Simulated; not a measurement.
# Calculated records

```json
{"subject": "Rh wire along [100], 37 atoms a period: bands along the axis", "lattice_ang": [[18.29, -0.0, -0.0], [-0.0, 18.29, 0.0], [-0.0, 0.0, 3.7704]], "atoms": [["Rh", 0.1922, 0.3993, 0.0], ["Rh", 0.1922, 0.6007, 0.0], ["Rh", 0.2934, 0.2934, 1.0], ["Rh", 0.2927, 0.5, 1.0], ["Rh", 0.2934, 0.7066, 1.0], ["Rh", 0.3993, 0.1922, 0.0], ["Rh", 0.3951, 0.3951, 0.0], ["Rh", 0.3951, 0.6049, 0.0], ["Rh", 0.3993, 0.8078, 1.0], ["Rh", 0.5, 0.2927, 0.0], ["Rh", 0.5, 0.5, 1.0], ["Rh", 0.5, 0.7073, 0.0], ["Rh", 0.6007, 0.1922, 1.0], ["Rh", 0.6049, 0.3951, 0.0], ["Rh", 0.6049, 0.6049, 0.0], ["Rh", 0.6007, 0.8078, 0.0], ["Rh", 0.7066, 0.2934, 1.0], ["Rh", 0.7073, 0.5, 1.0], ["Rh", 0.7066, 0.7066, 1.0], ["Rh", 0.8078, 0.3993, 0.0], ["Rh", 0.8078, 0.6007, 0.0], ["Rh", 0.1914, 0.5, 0.5], ["Rh", 0.2907, 0.3927, 0.5], ["Rh", 0.2907, 0.6073, 0.5], ["Rh", 0.3927, 0.2907, 0.5], ["Rh", 0.3966, 0.5, 0.5], ["Rh", 0.3927, 0.7093, 0.5], ["Rh", 0.5, 0.1914, 0.5], ["Rh", 0.5, 0.3966, 0.5], ["Rh", 0.5, 0.6034, 0.5], ["Rh", 0.5, 0.8086, 0.5], ["Rh", 0.6073, 0.2907, 0.5], ["Rh", 0.6034, 0.5, 0.5], ["Rh", 0.6073, 0.7093, 0.5], ["Rh", 0.7093, 0.3927, 0.5], ["Rh", 0.7093, 0.6073, 0.5], ["Rh", 0.8086, 0.5, 0.5]], "method": "DFT PBE, plane waves, PAW; relaxation of a wire's period; PAW set soft_1 (and 1 further level or step)", "program": "unnamed code", "settings_of_one_run": "cutoff 420 eV, 1×1×21 k-mesh, Fermi-Dirac occupations, smearing width 0.05 eV, PAW set soft 1", "cost": "2 runs, 29 s in all on 1 × NVIDIA GB200 with 16 threads of Arm Neoverse V2, shared host (the runs of this entry)", "notes": "Values taken over the cell’s volume include its vacuum. The program’s warnings: band table not solved further.", "results": {"cell_length_pbe": "3.770 Å", "ballistic_conductance_by_band_crossings_a_lower_bound_pbe": "10 G₀"}}
```

```json
{"subject": "Nb wire along [100], 37 atoms a period: bands along the axis", "lattice_ang": [[20.04, 0.0, 0.0], [0.0, 20.04, 0.0], [0.0, 0.0, 3.2632]], "atoms": [["Nb", 0.1811, 0.3345, 0.0], ["Nb", 0.1769, 0.5, 0.0], ["Nb", 0.1811, 0.6655, 0.0], ["Nb", 0.3345, 0.1811, 0.0], ["Nb", 0.3357, 0.3357, 0.0], ["Nb", 0.3332, 0.5, 0.0], ["Nb", 0.3357, 0.6643, 0.0], ["Nb", 0.3345, 0.8189, 0.0], ["Nb", 0.5, 0.1769, 0.0], ["Nb", 0.5, 0.3332, 0.0], ["Nb", 0.5, 0.5, 0.0], ["Nb", 0.5, 0.6668, 0.0], ["Nb", 0.5, 0.8231, 0.0], ["Nb", 0.6655, 0.1811, 0.0], ["Nb", 0.6643, 0.3357, 0.0], ["Nb", 0.6668, 0.5, 0.0], ["Nb", 0.6643, 0.6643, 0.0], ["Nb", 0.6655, 0.8189, 0.0], ["Nb", 0.8189, 0.3345, 0.0], ["Nb", 0.8231, 0.5, 0.0], ["Nb", 0.8189, 0.6655, 0.0], ["Nb", 0.2532, 0.2532, 0.5], ["Nb", 0.2521, 0.4171, 0.5], ["Nb", 0.2521, 0.5829, 0.5], ["Nb", 0.2532, 0.7468, 0.5], ["Nb", 0.4171, 0.2521, 0.5], ["Nb", 0.4188, 0.4188, 0.5], ["Nb", 0.4188, 0.5812, 0.5], ["Nb", 0.4171, 0.7479, 0.5], ["Nb", 0.5829, 0.2521, 0.5], ["Nb", 0.5812, 0.4188, 0.5], ["Nb", 0.5812, 0.5812, 0.5], ["Nb", 0.5829, 0.7479, 0.5], ["Nb", 0.7468, 0.2532, 0.5], ["Nb", 0.7479, 0.4171, 0.5], ["Nb", 0.7479, 0.5829, 0.5], ["Nb", 0.7468, 0.7468, 0.5]], "method": "DFT PBE, plane waves, PAW; relaxation of a wire's period; PAW set soft_1 (and 1 further level or step)", "program": "unnamed code", "settings_of_one_run": "cutoff 420 eV, 1×1×25 k-mesh, Fermi-Dirac occupations, smearing width 0.05 eV, PAW set soft 1", "cost": "2 runs, 33 s in all on 1 × NVIDIA GB200 with 16 threads of Arm Neoverse V2, shared host (the runs of this entry)", "notes": "Values taken over the cell’s volume include its vacuum. The program’s warnings: band table not solved further.", "results": {"cell_length_pbe": "3.263 Å", "ballistic_conductance_by_band_crossings_a_lower_bound_pbe": "28 G₀"}}
```

```json
{"subject": "Ag wire along [110], 35 atoms a period: bands along the axis", "lattice_ang": [[19.25, -0.0, 0.0], [-0.0, 21.472, 0.0], [0.0, 0.0, 2.8935]], "atoms": [["Ag", 0.283, 0.6346, 0.0], ["Ag", 0.2817, 0.5, 0.0], ["Ag", 0.2815, 0.7711, 0.0], ["Ag", 0.5, 0.6354, 0.0], ["Ag", 0.5, 0.5, 0.0], ["Ag", 0.5, 0.7743, 0.0], ["Ag", 0.717, 0.6346, 1.0], ["Ag", 0.7183, 0.5, 1.0], ["Ag", 0.7185, 0.7711, 1.0], ["Ag", 0.1784, 0.2991, 0.5], ["Ag", 0.1742, 0.4331, 0.5], ["Ag", 0.1742, 0.5669, 0.5], ["Ag", 0.1784, 0.7009, 0.5], ["Ag", 0.3893, 0.1656, 0.5], ["Ag", 0.3925, 0.2977, 0.5], ["Ag", 0.3911, 0.4326, 0.5], ["Ag", 0.3911, 0.5674, 0.5], ["Ag", 0.3925, 0.7023, 0.5], ["Ag", 0.3893, 0.8344, 0.5], ["Ag", 0.6107, 0.1656, 0.5], ["Ag", 0.6075, 0.2977, 0.5], ["Ag", 0.6089, 0.4326, 0.5], ["Ag", 0.6089, 0.5674, 0.5], ["Ag", 0.6075, 0.7023, 0.5], ["Ag", 0.6107, 0.8344, 0.5], ["Ag", 0.8216, 0.2991, 0.5], ["Ag", 0.8258, 0.4331, 0.5], ["Ag", 0.8258, 0.5669, 0.5], ["Ag", 0.8216, 0.7009, 0.5], ["Ag", 0.283, 0.3654, 0.0], ["Ag", 0.2815, 0.2289, 0.0], ["Ag", 0.5, 0.3646, 1.0], ["Ag", 0.5, 0.2257, 1.0], ["Ag", 0.717, 0.3654, 1.0], ["Ag", 0.7185, 0.2289, 1.0]], "method": "DFT PBE, plane waves, PAW; relaxation of a wire's period; PAW set soft_1 (and 1 further level or step)", "program": "unnamed code", "settings_of_one_run": "cutoff 420 eV, 1×1×28 k-mesh, Fermi-Dirac occupations, smearing width 0.05 eV, PAW set soft 1", "cost": "2 runs, 24 s in all on 1 × NVIDIA GB200 with 16 threads of Arm Neoverse V2, shared host (the runs of this entry)", "notes": "Values taken over the cell’s volume include its vacuum. The program’s warnings: band table not solved further.", "results": {"cell_length_pbe": "2.894 Å", "ballistic_conductance_by_band_crossings_a_lower_bound_pbe": "23 G₀"}}
```

```json
{"subject": "Pt wire along [110], 23 atoms a period: bands along the axis", "lattice_ang": [[18.71, 0.0, 0.0], [0.0, 18.029, -0.0], [0.0, -0.0, 2.7064]], "atoms": [["Pt", 0.2878, 0.6692, 0.0], ["Pt", 0.2945, 0.5, 0.0], ["Pt", 0.5, 0.6534, 1.0], ["Pt", 0.5, 0.5, 0.0], ["Pt", 0.5, 0.804, 1.0], ["Pt", 0.7122, 0.6692, 0.0], ["Pt", 0.7055, 0.5, 1.0], ["Pt", 0.1959, 0.4198, 0.5], ["Pt", 0.1959, 0.5802, 0.5], ["Pt", 0.3901, 0.2595, 0.5], ["Pt", 0.3927, 0.4192, 0.5], ["Pt", 0.3927, 0.5808, 0.5], ["Pt", 0.3901, 0.7405, 0.5], ["Pt", 0.6099, 0.2595, 0.5], ["Pt", 0.6073, 0.4192, 0.5], ["Pt", 0.6073, 0.5808, 0.5], ["Pt", 0.6099, 0.7405, 0.5], ["Pt", 0.8041, 0.4198, 0.5], ["Pt", 0.8041, 0.5802, 0.5], ["Pt", 0.2878, 0.3308, 1.0], ["Pt", 0.5, 0.3466, 0.0], ["Pt", 0.5, 0.196, 0.0], ["Pt", 0.7122, 0.3308, 1.0]], "method": "DFT PBE, plane waves, PAW; relaxation of a wire's period; PAW set soft_1 (and 1 further level or step)", "program": "unnamed code", "settings_of_one_run": "cutoff 420 eV, 1×1×29 k-mesh, Fermi-Dirac occupations, smearing width 0.05 eV, PAW set soft 1", "cost": "2 runs, 17 s in all on 1 × NVIDIA GB200 with 16 threads of Arm Neoverse V2, shared host (the runs of this entry)", "notes": "Values taken over the cell’s volume include its vacuum. The program’s warnings: band table not solved further. Spin-orbit coupling is left out. Spin-orbit coupling is left out, which matters for the bands of heavy atoms.", "results": {"cell_length_pbe": "2.706 Å", "ballistic_conductance_by_band_crossings_a_lower_bound_pbe": "23 G₀"}}
```

```json
{"subject": "Ir wire along [100], 37 atoms a period: bands along the axis", "lattice_ang": [[18.41, 0.0, 0.0], [0.0, 18.41, 0.0], [0.0, 0.0, 3.824]], "atoms": [["Ir", 0.1926, 0.3998, 0.0], ["Ir", 0.1926, 0.6002, 0.0], ["Ir", 0.2934, 0.2934, 0.0], ["Ir", 0.293, 0.5, 0.0], ["Ir", 0.2934, 0.7066, 0.0], ["Ir", 0.3998, 0.1926, 0.0], ["Ir", 0.3962, 0.3962, 0.0], ["Ir", 0.3962, 0.6038, 0.0], ["Ir", 0.3998, 0.8074, 0.0], ["Ir", 0.5, 0.293, 0.0], ["Ir", 0.5, 0.5, 0.0], ["Ir", 0.5, 0.707, 0.0], ["Ir", 0.6002, 0.1926, 0.0], ["Ir", 0.6038, 0.3962, 0.0], ["Ir", 0.6038, 0.6038, 0.0], ["Ir", 0.6002, 0.8074, 0.0], ["Ir", 0.7066, 0.2934, 0.0], ["Ir", 0.707, 0.5, 0.0], ["Ir", 0.7066, 0.7066, 0.0], ["Ir", 0.8074, 0.3998, 0.0], ["Ir", 0.8074, 0.6002, 0.0], ["Ir", 0.1924, 0.5, 0.5], ["Ir", 0.2887, 0.3903, 0.5], ["Ir", 0.2887, 0.6097, 0.5], ["Ir", 0.3903, 0.2887, 0.5], ["Ir", 0.3956, 0.5, 0.5], ["Ir", 0.3903, 0.7113, 0.5], ["Ir", 0.5, 0.1924, 0.5], ["Ir", 0.5, 0.3956, 0.5], ["Ir", 0.5, 0.6044, 0.5], ["Ir", 0.5, 0.8076, 0.5], ["Ir", 0.6097, 0.2887, 0.5], ["Ir", 0.6044, 0.5, 0.5], ["Ir", 0.6097, 0.7113, 0.5], ["Ir", 0.7113, 0.3903, 0.5], ["Ir", 0.7113, 0.6097, 0.5], ["Ir", 0.8076, 0.5, 0.5]], "method": "DFT PBE, plane waves, PAW; relaxation of a wire's period; PAW set soft_1 (and 1 further level or step)", "program": "unnamed code", "settings_of_one_run": "cutoff 420 eV, 1×1×21 k-mesh, Fermi-Dirac occupations, smearing width 0.05 eV, PAW set soft 1", "cost": "2 runs, 28 s in all on 1 × NVIDIA GB200 with 16 threads of Arm Neoverse V2, shared host (the runs of this entry)", "notes": "Values taken over the cell’s volume include its vacuum. The program’s warnings: band table not solved further. Spin-orbit coupling is left out. Spin-orbit coupling is left out, which matters for the bands of heavy atoms.", "results": {"cell_length_pbe": "3.824 Å", "ballistic_conductance_by_band_crossings_a_lower_bound_pbe": "15 G₀"}}
```

```json
{"subject": "Rh wire along [110], 35 atoms a period: bands along the axis", "lattice_ang": [[18.29, 0.0, 0.0], [0.0, 20.341, 0.0], [0.0, 0.0, 2.6721]], "atoms": [["Rh", 0.2901, 0.3689, 0.0], ["Rh", 0.2903, 0.2372, 0.0], ["Rh", 0.2905, 0.5, 0.0], ["Rh", 0.5, 0.368, 0.0], ["Rh", 0.5, 0.2318, 0.0], ["Rh", 0.5, 0.5, 0.0], ["Rh", 0.7099, 0.3689, 0.0], ["Rh", 0.7097, 0.2372, 0.0], ["Rh", 0.7095, 0.5, 0.0], ["Rh", 0.1906, 0.3027, 0.5], ["Rh", 0.1883, 0.4351, 0.5], ["Rh", 0.1883, 0.5649, 0.5], ["Rh", 0.1906, 0.6973, 0.5], ["Rh", 0.3926, 0.1744, 0.5], ["Rh", 0.3963, 0.3017, 0.5], ["Rh", 0.3947, 0.4329, 0.5], ["Rh", 0.3947, 0.5671, 0.5], ["Rh", 0.3963, 0.6983, 0.5], ["Rh", 0.3926, 0.8256, 0.5], ["Rh", 0.6074, 0.1744, 0.5], ["Rh", 0.6037, 0.3017, 0.5], ["Rh", 0.6053, 0.4329, 0.5], ["Rh", 0.6053, 0.5671, 0.5], ["Rh", 0.6037, 0.6983, 0.5], ["Rh", 0.6074, 0.8256, 0.5], ["Rh", 0.8094, 0.3027, 0.5], ["Rh", 0.8117, 0.4351, 0.5], ["Rh", 0.8117, 0.5649, 0.5], ["Rh", 0.8094, 0.6973, 0.5], ["Rh", 0.2901, 0.6311, 0.0], ["Rh", 0.2903, 0.7628, 0.0], ["Rh", 0.5, 0.632, 0.0], ["Rh", 0.5, 0.7682, 0.0], ["Rh", 0.7099, 0.6311, 0.0], ["Rh", 0.7097, 0.7628, 0.0]], "method": "DFT PBE, plane waves, PAW; relaxation of a wire's period; PAW set soft_1 (and 1 further level or step)", "program": "unnamed code", "settings_of_one_run": "cutoff 420 eV, 1×1×30 k-mesh, Fermi-Dirac occupations, smearing width 0.05 eV, PAW set soft 1", "cost": "2 runs, 27 s in all on 1 × NVIDIA GB200 with 16 threads of Arm Neoverse V2, shared host (the runs of this entry)", "notes": "Values taken over the cell’s volume include its vacuum. The program’s warnings: band table not solved further.", "results": {"cell_length_pbe": "2.672 Å", "ballistic_conductance_by_band_crossings_a_lower_bound_pbe": "34 G₀"}}
```

```json
{"subject": "Rh wire along [100], 25 atoms a period: bands along the axis", "lattice_ang": [[14.46, 0.0, 0.0], [0.0, 14.46, 0.0], [0.0, 0.0, 3.6995]], "atoms": [["Rh", 0.2412, 0.2412, 0.0], ["Rh", 0.2386, 0.5, 0.0], ["Rh", 0.2412, 0.7588, 0.0], ["Rh", 0.3667, 0.3667, 0.0], ["Rh", 0.3667, 0.6333, 0.0], ["Rh", 0.5, 0.2386, 0.0], ["Rh", 0.5, 0.5, 0.0], ["Rh", 0.5, 0.7614, 0.0], ["Rh", 0.6333, 0.3667, 0.0], ["Rh", 0.6333, 0.6333, 0.0], ["Rh", 0.7588, 0.2412, 0.0], ["Rh", 0.7614, 0.5, 0.0], ["Rh", 0.7588, 0.7588, 0.0], ["Rh", 0.2365, 0.3687, 0.5], ["Rh", 0.2365, 0.6313, 0.5], ["Rh", 0.3687, 0.2365, 0.5], ["Rh", 0.3681, 0.5, 0.5], ["Rh", 0.3687, 0.7635, 0.5], ["Rh", 0.5, 0.3681, 0.5], ["Rh", 0.5, 0.6319, 0.5], ["Rh", 0.6313, 0.2365, 0.5], ["Rh", 0.6319, 0.5, 0.5], ["Rh", 0.6313, 0.7635, 0.5], ["Rh", 0.7635, 0.3687, 0.5], ["Rh", 0.7635, 0.6313, 0.5]], "method": "DFT PBE, plane waves, PAW; relaxation of a wire's period; PAW set soft_1 (and 1 further level or step)", "program": "unnamed code", "settings_of_one_run": "cutoff 420 eV, 1×1×21 k-mesh, Fermi-Dirac occupations, smearing width 0.05 eV, PAW set soft 1", "cost": "2 runs, 20 s in all on 1 × NVIDIA GB200 with 16 threads of Arm Neoverse V2, shared host (the runs of this entry)", "notes": "Values taken over the cell’s volume include its vacuum. The program’s warnings: band table not solved further.", "results": {"cell_length_pbe": "3.699 Å", "ballistic_conductance_by_band_crossings_a_lower_bound_pbe": "19 G₀"}}
```

```json
{"subject": "Au wire along [110], 23 atoms a period: bands along the axis", "lattice_ang": [[19.28, 0.0, 0.0], [0.0, 18.566, 0.0], [0.0, 0.0, 2.8131]], "atoms": [["Au", 0.2814, 0.6734, 0.0], ["Au", 0.2901, 0.5, 0.0], ["Au", 0.5, 0.6575, 0.0], ["Au", 0.5, 0.5, 0.0], ["Au", 0.5, 0.8101, 0.0], ["Au", 0.7186, 0.6734, 0.0], ["Au", 0.7099, 0.5, 0.0], ["Au", 0.1874, 0.4185, 0.5], ["Au", 0.1874, 0.5815, 0.5], ["Au", 0.3862, 0.2524, 0.5], ["Au", 0.3915, 0.4169, 0.5], ["Au", 0.3915, 0.5831, 0.5], ["Au", 0.3862, 0.7476, 0.5], ["Au", 0.6138, 0.2524, 0.5], ["Au", 0.6085, 0.4169, 0.5], ["Au", 0.6085, 0.5831, 0.5], ["Au", 0.6138, 0.7476, 0.5], ["Au", 0.8126, 0.4185, 0.5], ["Au", 0.8126, 0.5815, 0.5], ["Au", 0.2814, 0.3266, 0.0], ["Au", 0.5, 0.3425, 0.0], ["Au", 0.5, 0.1899, 0.0], ["Au", 0.7186, 0.3266, 0.0]], "method": "DFT PBE, plane waves, PAW; relaxation of a wire's period; PAW set soft_1 (and 1 further level or step)", "program": "unnamed code", "settings_of_one_run": "cutoff 420 eV, 1×1×28 k-mesh, Fermi-Dirac occupations, smearing width 0.05 eV, PAW set soft 1", "cost": "2 runs, 19 s in all on 1 × NVIDIA GB200 with 16 threads of Arm Neoverse V2, shared host (the runs of this entry)", "notes": "Values taken over the cell’s volume include its vacuum. The program’s warnings: band table not solved further. Spin-orbit coupling is left out.", "results": {"cell_length_pbe": "2.813 Å", "ballistic_conductance_by_band_crossings_a_lower_bound_pbe": "17 G₀"}}
```

```json
{"subject": "Mo wire along [100], 37 atoms a period: bands along the axis", "lattice_ang": [[19.44, 0.0, 0.0], [0.0, 19.44, 0.0], [0.0, 0.0, 3.1186]], "atoms": [["Mo", 0.1856, 0.3378, 0.0], ["Mo", 0.182, 0.5, 0.0], ["Mo", 0.1856, 0.6622, 0.0], ["Mo", 0.3378, 0.1856, 0.0], ["Mo", 0.3382, 0.3382, 0.0], ["Mo", 0.339, 0.5, 0.0], ["Mo", 0.3382, 0.6618, 0.0], ["Mo", 0.3378, 0.8144, 0.0], ["Mo", 0.5, 0.182, 0.0], ["Mo", 0.5, 0.339, 0.0], ["Mo", 0.5, 0.5, 0.0], ["Mo", 0.5, 0.661, 0.0], ["Mo", 0.5, 0.818, 0.0], ["Mo", 0.6622, 0.1856, 0.0], ["Mo", 0.6618, 0.3382, 0.0], ["Mo", 0.661, 0.5, 0.0], ["Mo", 0.6618, 0.6618, 0.0], ["Mo", 0.6622, 0.8144, 0.0], ["Mo", 0.8144, 0.3378, 0.0], ["Mo", 0.818, 0.5, 0.0], ["Mo", 0.8144, 0.6622, 0.0], ["Mo", 0.2592, 0.2592, 0.5], ["Mo", 0.2546, 0.4198, 0.5], ["Mo", 0.2546, 0.5802, 0.5], ["Mo", 0.2592, 0.7408, 0.5], ["Mo", 0.4198, 0.2546, 0.5], ["Mo", 0.419, 0.419, 0.5], ["Mo", 0.419, 0.581, 0.5], ["Mo", 0.4198, 0.7454, 0.5], ["Mo", 0.5802, 0.2546, 0.5], ["Mo", 0.581, 0.419, 0.5], ["Mo", 0.581, 0.581, 0.5], ["Mo", 0.5802, 0.7454, 0.5], ["Mo", 0.7408, 0.2592, 0.5], ["Mo", 0.7454, 0.4198, 0.5], ["Mo", 0.7454, 0.5802, 0.5], ["Mo", 0.7408, 0.7408, 0.5]], "method": "DFT PBE, plane waves, PAW; relaxation of a wire's period; PAW set soft_1 (and 1 further level or step)", "program": "unnamed code", "settings_of_one_run": "cutoff 420 eV, 1×1×26 k-mesh, Fermi-Dirac occupations, smearing width 0.05 eV, PAW set soft 1", "cost": "2 runs, 24 s in all on 1 × NVIDIA GB200 with 16 threads of Arm Neoverse V2, shared host (the runs of this entry)", "notes": "Values taken over the cell’s volume include its vacuum. The program’s warnings: band table not solved further.", "results": {"cell_length_pbe": "3.119 Å", "ballistic_conductance_by_band_crossings_a_lower_bound_pbe": "23 G₀"}}
```

[Logs are printed without paths, hosts, clocks, repeated set-up lines and the standing remarks that a program may print on its own settings, such as how far it seeks lower states.]

[Hosts, paths, dates, database ids (printed as entryN), source tags and the programs' standing remarks are cut or masked in the printed files.]
